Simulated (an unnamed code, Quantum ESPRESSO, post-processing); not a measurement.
# honeycomb GaAs, 1 layer in a field-effect set-up, part 4 of 7

Aim: where the induced charge goes and how the bands change when honeycomb GaAs, 1 layer is doped by a gate.

Quantum ESPRESSO 7.5; plane-wave DFT, PBE, GBRV ultrasoft pseudopotentials; geometry by the unnamed code with PAW datasets.

So far. Step 3 (Self-consistent run: neutral sheet, no gate): The run needed 20 iterations to bring the estimated error under 1e-07 Ry. Step 6 (Band structure: neutral sheet, no gate): Along this path the valence top lies at K and the conduction bottom at Γ.

### 7. SCF with pw.x: charge -0.0284 e against a gate

gate = .true. adds a charged plate at zgate that balances tot_charge; a barrier (block_1 to block_2, block_height) keeps the electrons off it, and dipfield leaves the far side free of field. Negative tot_charge adds electrons. The total energies that the log prints beside a gate are not used here.

File g1.in:

```
&control
  prefix = 'g1'
  outdir = './out'
  pseudo_dir = './pseudo'
  calculation = 'scf'
  tprnfor = .true.
  tefield = .true.
  dipfield = .true.
  gate = .true.
/
&system
  ibrav = 0
  nat = 2
  ntyp = 2
  ecutwfc = 40
  ecutrho = 200
  occupations = 'smearing'
  smearing = 'fd'
  degauss = 0.004
  edir = 3
  emaxpos = 0.244864
  eopreg = 0.01
  eamp = 0.0
  zgate = 0.256864
  block = .true.
  block_1 = 0.168291
  block_2 = 0.345438
  block_height = 2.0
  tot_charge = -0.0284
  nbnd = 18
/
&electrons
  conv_thr = 1e-07
  mixing_beta = 0.4
  electron_maxstep = 120
  mixing_mode = 'local-TF'
  startingpot = 'file'
/
ATOMIC_SPECIES
  As  74.9216  as_pbe_v1.uspp.F.UPF
  Ga  69.7230  ga_pbe_v1.4.uspp.F.UPF
CELL_PARAMETERS angstrom
  4.04681000351849 -0.00000000000000 -0.00000000000000
  -2.02340500175925 3.50464026733601 0.00000000000000
  -0.00000000000000 -0.00000000000000 22.58000000000000
ATOMIC_POSITIONS crystal
  As  0.666666666667 0.333333333333 0.487168838850
  Ga  0.333333333333 0.666666666667 0.512831161150
K_POINTS automatic
  12 12 1 0 0 0
```

Run with:

```bash
$ cp -r out/g0.save out/g1.save
$ OMP_NUM_THREADS=1 mpirun -n 4 pw.x -nk 4 -in g1.in > g1.out
```

The log of the run:

```text
[banner, memory and clock lines left out]
Program PWSCF v.7.5 starts
[citation notice left out]

[...]
Message from routine setup:
[...]
bravais-lattice index     =            0
     lattice parameter (alat)  =       7.6474  a.u.
     unit-cell volume          =    2161.1096 (a.u.)^3
     number of atoms/cell      =            2
     number of atomic types    =            2
     number of electrons       =        24.03
     number of Kohn-Sham states=           18
     kinetic-energy cutoff     =      40.0000  Ry
     charge density cutoff     =     200.0000  Ry
     scf convergence threshold =      1.0E-07
     mixing beta               =       0.4000
     number of iterations used =            8  local-TF  mixing
     Exchange-correlation=  SLA  PW   PBX  PBC
                           (   1   4   3   4   0   0   0)

[...]
PseudoPot. # 1 for As read from file:
     ./pseudo/as_pbe_v1.uspp.F.UPF
     Pseudo is Ultrasoft + core correction, Zval =  5.0
     Generated by new atomic code, or converted to UPF format
     Using radial grid of  875 points,  6 beta functions with:
                l(1) =   0
                l(2) =   0
                l(3) =   1
                l(4) =   1
                l(5) =   2
                l(6) =   2
     Q(r) pseudized with  8 coefficients,  rinner =    1.300   1.300   1.300
                                                       1.300   1.300

     PseudoPot. # 2 for Ga read from file:
     ./pseudo/ga_pbe_v1.4.uspp.F.UPF
     Pseudo is Ultrasoft + core correction, Zval = 19.0
     Generated by new atomic code, or converted to UPF format
     Using radial grid of  871 points,  6 beta functions with:
                l(1) =   0
                l(2) =   0
                l(3) =   1
                l(4) =   1
                l(5) =   2
                l(6) =   2
     Q(r) pseudized with  8 coefficients,  rinner =    1.250   1.250   1.250
                                                       1.250   1.250

     atomic species   valence    mass     pseudopotential
     As                5.00    74.92160     As( 1.00)
     Ga               19.00    69.72300     Ga( 1.00)

      6 Sym. Ops. (no inversion) found

                                    s                        frac. trans.

      isym =  1     identity

 cryst.   s( 1) = (     1          0          0      )
                  (     0          1          0      )
                  (     0          0          1      )

 cart.    s( 1) = (  1.0000000  0.0000000  0.0000000 )
                  (  0.0000000  1.0000000  0.0000000 )
                  (  0.0000000  0.0000000  1.0000000 )

      isym =  2     120 deg rotation - cryst. axis [0,0,1]

 cryst.   s( 2) = (     0          1          0      )
                  (    -1         -1          0      )
                  (     0          0          1      )

 cart.    s( 2) = ( -0.5000000 -0.8660254  0.0000000 )
                  (  0.8660254 -0.5000000  0.0000000 )
                  (  0.0000000  0.0000000  1.0000000 )

      isym =  3     120 deg rotation - cryst. axis [0,0,-1]

 cryst.   s( 3) = (    -1         -1          0      )
                  (     1          0          0      )
                  (     0          0          1      )

 cart.    s( 3) = ( -0.5000000  0.8660254  0.0000000 )
                  ( -0.8660254 -0.5000000  0.0000000 )
                  (  0.0000000  0.0000000  1.0000000 )

      isym =  4     inv. 180 deg rotation - cart. axis [1,0,0]

 cryst.   s( 4) = (    -1          0          0      )
                  (     1          1          0      )
                  (     0          0          1      )

 cart.    s( 4) = ( -1.0000000 -0.0000000  0.0000000 )
                  (  0.0000000  1.0000000  0.0000000 )
                  (  0.0000000  0.0000000  1.0000000 )

      isym =  5     inv. 180 deg rotation - cryst. axis [0,1,0]

 cryst.   s( 5) = (     1          1          0      )
                  (     0         -1          0      )
                  (     0          0          1      )

 cart.    s( 5) = (  0.5000000  0.8660254  0.0000000 )
                  (  0.8660254 -0.5000000  0.0000000 )
                  (  0.0000000  0.0000000  1.0000000 )

      isym =  6     inv. 180 deg rotation - cryst. axis [1,1,0]

 cryst.   s( 6) = (     0         -1          0      )
                  (    -1          0          0      )
                  (     0          0          1      )

 cart.    s( 6) = (  0.5000000 -0.8660254  0.0000000 )
                  ( -0.8660254 -0.5000000  0.0000000 )
                  (  0.0000000  0.0000000  1.0000000 )

[...]
number of k points=    19  Fermi-Dirac smearing, width (Ry)=  0.0040
[...]
Dense  grid:   103165 G-vectors     FFT dimensions: (  36,  36, 200)

     Smooth grid:    74043 G-vectors     FFT dimensions: (  32,  32, 180)

     Adding charged plate to compensate the charge of the system - add_gatefield
     see PRB 89, 245406 (2014), works only for 2D systems perpendicular to z
                                i.e. 3rd lattice vector is (0,0,c)

        prefactor of the potential in [Ha a.u.]:    -0.003523
               position of the gate within cell:     0.25686
         ion-gate + gate-gate contribution to the total energy:    -1.353067
                         gate-gate contribution:     0.000712

[...]
total energy              =    -456.81353559 Ry
     estimated scf accuracy    <       0.00002248 Ry

     iteration #  6     ecut=    40.00 Ry     beta= 0.40
[...]
[...]
------------------
[...]
negative rho (up, down):  1.652E-03 0.000E+00

[...]
Dipole               -0.0884 Ry au,         -0.2248 Debye
[...]
total energy              =    -456.81352379 Ry
     estimated scf accuracy    <       0.00001281 Ry

     iteration #  7     ecut=    40.00 Ry     beta= 0.40
[...]
[...]
------------------
[...]
negative rho (up, down):  9.609E-04 0.000E+00

[...]
Dipole               -0.1041 Ry au,         -0.2645 Debye
[...]
total energy              =    -456.81350732 Ry
     estimated scf accuracy    <       0.00001047 Ry

     iteration #  8     ecut=    40.00 Ry     beta= 0.40
[...]
[...]
------------------
[...]
negative rho (up, down):  7.471E-04 0.000E+00

[...]
Dipole               -0.1101 Ry au,         -0.2798 Debye
[...]
total energy              =    -456.81350643 Ry
     estimated scf accuracy    <       0.00000427 Ry

     iteration #  9     ecut=    40.00 Ry     beta= 0.40
[...]
[...]
------------------
[...]
negative rho (up, down):  6.730E-04 0.000E+00

[...]
Dipole               -0.1116 Ry au,         -0.2837 Debye
[...]
total energy              =    -456.81350655 Ry
     estimated scf accuracy    <       0.00000045 Ry

     iteration # 10     ecut=    40.00 Ry     beta= 0.40
[...]
[...]
------------------
[...]
negative rho (up, down):  6.229E-04 0.000E+00

[...]
Dipole               -0.1121 Ry au,         -0.2849 Debye
[...]
total energy              =    -456.81350593 Ry
     estimated scf accuracy    <       0.00000033 Ry

     iteration # 11     ecut=    40.00 Ry     beta= 0.40
[...]
[...]
------------------
[...]
negative rho (up, down):  5.978E-04 0.000E+00

[...]
Dipole               -0.1124 Ry au,         -0.2857 Debye
[...]
End of self-consistent calculation

          k = 0.0000 0.0000 0.0000 (  9307 PWs)   bands (ev):

   -97.1315 -97.0285 -97.0285 -17.5332 -17.4555 -17.4555 -17.4023 -17.4023
   -14.2483  -5.6519  -3.2908  -3.2908  -2.0663   0.2728   1.6224   1.8461
     1.8461   2.1708

     occupation numbers
     1.0000   1.0000   1.0000   1.0000   1.0000   1.0000   1.0000   1.0000
     1.0000   1.0000   1.0000   1.0000   1.0000   0.0000   0.0000   0.0000
     0.0000   0.0000

          k = 0.0000 0.0962 0.0000 (  9279 PWs)   bands (ev):

   -97.1315 -97.0284 -97.0284 -17.5319 -17.4569 -17.4542 -17.4030 -17.4012
   -14.1838  -5.6894  -4.0335  -3.4240  -1.3394   0.3469   1.6884   1.7369
     2.1151   2.2446

     occupation numbers
     1.0000   1.0000   1.0000   1.0000   1.0000   1.0000   1.0000   1.0000
     1.0000   1.0000   1.0000   1.0000   0.0330   0.0000   0.0000   0.0000
     0.0000   0.0000

[...]
the Fermi energy is    -1.5232 ev

!    total energy              =    -456.81350593 Ry
     estimated scf accuracy    <       0.00000003 Ry
     smearing contrib. (-TS)   =      -0.00023865 Ry
     internal energy E=F+TS    =    -456.81326729 Ry

     The total energy is F=E-TS. E is the sum of the following terms:
     one-electron contribution =   -1253.86113269 Ry
     hartree contribution      =     626.27503185 Ry
     xc contribution           =     -80.01816822 Ry
     ewald contribution        =     252.14399518 Ry
     electric field correction =       0.00007344 Ry
     gate field correction     =      -1.35306684 Ry

     convergence has been achieved in  11 iterations

     negative rho (up, down):  5.978E-04 0.000E+00

     Forces acting on atoms (cartesian axes, Ry/au):

     atom    1 type  1   force =     0.00000000    0.00000000    0.00014002
     atom    2 type  2   force =     0.00000000    0.00000000   -0.00014002
     The non-local contrib.  to forces
     atom    1 type  1   force =     0.00000000    0.00000000   -0.29512937
     atom    2 type  2   force =     0.00000000   -0.00000000    0.13672613
     The ionic contribution  to forces
     atom    1 type  1   force =    -0.00000000    0.00000000   -8.90266208
     atom    2 type  2   force =     0.00000000   -0.00000000    8.90266208
     The local contribution  to forces
     atom    1 type  1   force =    -0.00000000    0.00000000    9.20466609
     atom    2 type  2   force =     0.00000000   -0.00000000   -9.12521315
     The core correction contribution to forces
     atom    1 type  1   force =     0.00000000   -0.00000000   -0.03161963
     atom    2 type  2   force =     0.00000000   -0.00000000   -0.00378876
     The Hubbard contrib.    to forces
     atom    1 type  1   force =     0.00000000    0.00000000    0.00000000
     atom    2 type  2   force =     0.00000000    0.00000000    0.00000000
     The SCF correction term to forces
     atom    1 type  1   force =     0.00000000   -0.00000000   -0.00009671
     atom    2 type  2   force =     0.00000004    0.00000006   -0.00014585

     Gate contribution to forces:
     atom    1 type  1   force =     0.00000000    0.00000000    0.01900410
     atom    2 type  2   force =     0.00000000    0.00000000    0.06534405

     Total force =     0.000198     Total SCF correction =     0.000175
     SCF correction compared to forces is large: reduce conv_thr to get better values

[...]
```

Numbers from this step:

| Property | Result |
| --- | --- |
| Fermi energy | -1.523 eV |

The run needed 11 iterations to bring the estimated error under 1e-07 Ry.

### 8. Valence density

File g1.rho.in:

```
&inputpp
  prefix = 'g1'
  outdir = './out'
  filplot = 'g1.rho.dat'
  plot_num = 0
/
```

Run with:

```bash
$ OMP_NUM_THREADS=1 mpirun -n 4 pp.x -in g1.rho.in > g1.rho.out
```

Read from the output:

```
electrons by integration : 24.03 e
```

The density integrates to 24.028 electrons, as the 24.03 of the input ask.

### 9. Potential by pp.x

The potential should show the barrier, the kink at the plate, the step of the dipole correction and a flat far side.

File g1.pot.in:

```
&inputpp
  prefix = 'g1'
  outdir = './out'
  filplot = 'g1.pot.dat'
  plot_num = 11
/
```

Run with:

```bash
$ OMP_NUM_THREADS=1 mpirun -n 4 pp.x -in g1.pot.in > g1.pot.out
```

The log of the run:

```text
[banner, memory and clock lines left out]
Program POST-PROC v.7.5 starts
[citation notice left out]

[...]
./out/g1.save/

[...]
negative rho (up, down):  5.978E-04 0.000E+00

     Adding external electric field

     Computed dipole along edir(3) :
        Dipole               -0.1124 Ry au,         -0.2857 Debye
        Dipole field         -0.0007 Ry au,

        Potential amp.        0.0552 Ry
        Total length         42.2433 bohr

     Calling punch_plot, plot_num =  11

     Adding external electric field

     Computed dipole along edir(3) :
        Dipole               -0.1124 Ry au,         -0.2857 Debye
        Dipole field         -0.0007 Ry au,

        Potential amp.        0.0552 Ry
        Total length         42.2433 bohr

     Writing data to file  g1.pot.dat
     Message from routine chdens:
     namelist plot not found or invalid, exiting
```

Electrostatic potential energy of an electron, with the sawtooth; zero at the Fermi level. Potential energy, planar mean against z:

z (Å), potential energy, planar mean (eV) and a bar from the least value:
```
      0.0        3.2 ########
      0.5        3.2 ########
      1.0        3.2 ########
      1.5        3.2 ########
      2.0        3.2 ########
      2.5        3.2 ########
      3.0        3.2 ########
      3.5        3.2 ########
      4.0       25.3 ##########################
      4.5       30.4 ##############################
      5.0       30.4 ##############################
      5.5       30.4 ##############################
      6.0       29.7 #############################
      6.5       29.9 ##############################
      7.0       30.1 ##############################
      7.5       30.2 ##############################
      8.0        3.2 ########
      8.5        3.4 ########
      9.0        3.4 ########
      9.5        3.1 ########
     10.0        1.4 ######
     10.5        1.7 ######
     11.0       15.4 ##################
     11.5       -6.1 
     12.0       -5.6 
     12.5        0.6 ######
     13.0        2.5 #######
     13.5        3.0 #######
     14.0        3.1 ########
     14.5        3.2 ########
     15.0        3.2 ########
     15.5        3.2 ########
     16.0        3.2 ########
     16.5        3.2 ########
     17.0        3.2 ########
     17.5        3.2 ########
     18.0        3.2 ########
     18.5        3.2 ########
     19.0        3.2 ########
     19.5        3.2 ########
     20.0        3.2 ########
     20.5        3.2 ########
     21.0        3.2 ########
     21.5        3.2 ########
     22.0        3.2 ########
```

### 10. Induced charge

The planar mean by z:

z (Å), planar mean (e/Å³) and a bar from the least value:
```
        5    0.00000 #
        6    0.00000 #
        7   -0.00002 #
        8   -0.00006 
        9    0.00045 ###########
       10    0.00140 ##############################
       11    0.00025 #######
       12    0.00010 ###
       13   -0.00007 
       14   -0.00001 #
       15    0.00000 #
       16    0.00000 #
```

Running integral, electrons below z against z:

| z (Å) | running integral, electrons below z (e/Å²) |
| --- | --- |
| 5 | -4.1e-8 |
| 6 | -6.1e-7 |
| 7 | -9.9e-6 |
| 8 | -7.7e-5 |
| 9 | 7.6e-5 |
| 10 | 0.00113 |
| 11 | 0.00189 |
| 12 | 0.00209 |
| 13 | 0.00204 |
| 14 | 0.00201 |
| 15 | 0.00200 |
| 16 | 0.00200 |
| 17 | 0.00200 |
| 18 | 0.00200 |
| 19 | 0.00200 |
| 20 | 0.00200 |
| 21 | 0.00200 |
| 22 | 0.00200 |

(Continued in part 5 of 7.)

[Logs are printed without paths, hosts, clocks, repeated set-up lines and the standing remarks that a program may print on its own settings, such as how far it seeks lower states.]

[Hosts, paths, dates, database ids (printed as entryN), source tags and the programs' standing remarks are cut or masked in the printed files.]

[Maps of the electrostatic potential energy from the unnamed code leave out the sawtooth potential of an applied field or a dipole correction, so their vacuum need not be flat; planar profiles and work functions include it.]
